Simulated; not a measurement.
## Hf2C(OH)2 MXene bilayer, AA: dipole of the cell against applied field, fitted and tested on a withheld row

System: Hf2C(OH)2 MXene bilayer, AA, 4 H, 4 O, 4 Hf and 2 C in the cell. Cell as run: a = 3.261, b = 3.261, c = 34.672 Å, angles 90.0, 90.0, 120.0°, 14 atoms. From the study “Hf2C(OH)2 MXene bilayer (AA) in a perpendicular field”.

Method: plane-wave DFT, r2SCAN-D4, built-in PAW; response to a field along the normal, atoms held. The program's warnings: vacuum below Fermi, vacuum density over bound and xc potential rough in thin density. There is no gap over 0.03 eV, with or without the field. The main runs have no spin polarisation; a magnetic state could lie lower and would change these results. Spin-orbit coupling is left out, which matters for the bands of elements this heavy.

The table, with one value held back:

| applied field (V/Å) | dipole of the cell (e·Å) |
| --- | --- |
| -0.05 | -0.0592 |
| 0 | 0.0000 |
| 0.05 | 0.0592 |
| 0.1 | 0.1185 |
| 0.2 | ? |
| 0.3 | 0.3572 |

**Question.** What dipole of the cell should the row at applied field = 0.2 V/Å hold? Fit a suitable law to the other rows.

**Law.** In a weak field the induced dipole is proportional to the field, so the points should lie on a straight line whose intercept is the permanent dipole. In symbols, p = c0 + c1 F, with dipole of the cell in e·Å.

**Fit.** Least squares on 5 rows: the means are 0.08 for F and 0.09514 for the value; the sums about the means are Sxx = 0.073 and Sxy = 0.086874. So c1 = Sxy/Sxx = 1.19005 and c0 = 0.09514 − c1 × 0.08 = -6.4384e-5.

| applied field (V/Å) | computed | fit | computed − fit |
| --- | --- | --- | --- |
| -0.05 | -0.0592 | -0.05957 | 0.00037 |
| 0 | 0.0000 | -0.00006 | 0.00006 |
| 0.05 | 0.0592 | 0.05944 | -0.00024 |
| 0.1 | 0.1185 | 0.11894 | -0.00044 |
| 0.3 | 0.3572 | 0.35695 | 0.00025 |

The slope, 1.19 e Å²/V, is the response of the cell; times 14.40 eV Å it is a polarisability volume α of 17.1 Å³. Over the cell's area of 9.208 Å², 4πα/A = 23.4 Å, which in a slab model is d (1 − 1/ε).

**Prediction.** At applied field = 0.2 V/Å the law predicts 0.23795 e·Å. The computed value is 0.2375 e·Å, 0.00045 below the prediction (0.2 % of it). The row lies between fitted rows, so this is an interpolation. The miss is 1.5 times the rms residual of the fit, 0.00030.

Wall times in the study that this comes from, which may hold more runs than are used here (r2SCAN-D4, Hf2H2CO2, 14 atoms, k-mesh 18×18×1, cutoff 500 eV), all on 4 threads of Intel Xeon Platinum 8559C (Emerald Rapids), shared host:

| run | runs | wall time |
| --- | --- | --- |
| SCF, bands and DOS | 2 | 1.7 to 2.1 min each |
| SCF and bands | 4 | 70 to 77 s each |

[Hosts, paths, dates, database ids (printed as entryN), source tags and the programs' standing remarks are cut or masked in the printed files.]

[Maps of the electrostatic potential energy from the program leave out the sawtooth potential of an applied field or a dipole correction, so their vacuum need not be flat; planar profiles and work functions include it.]
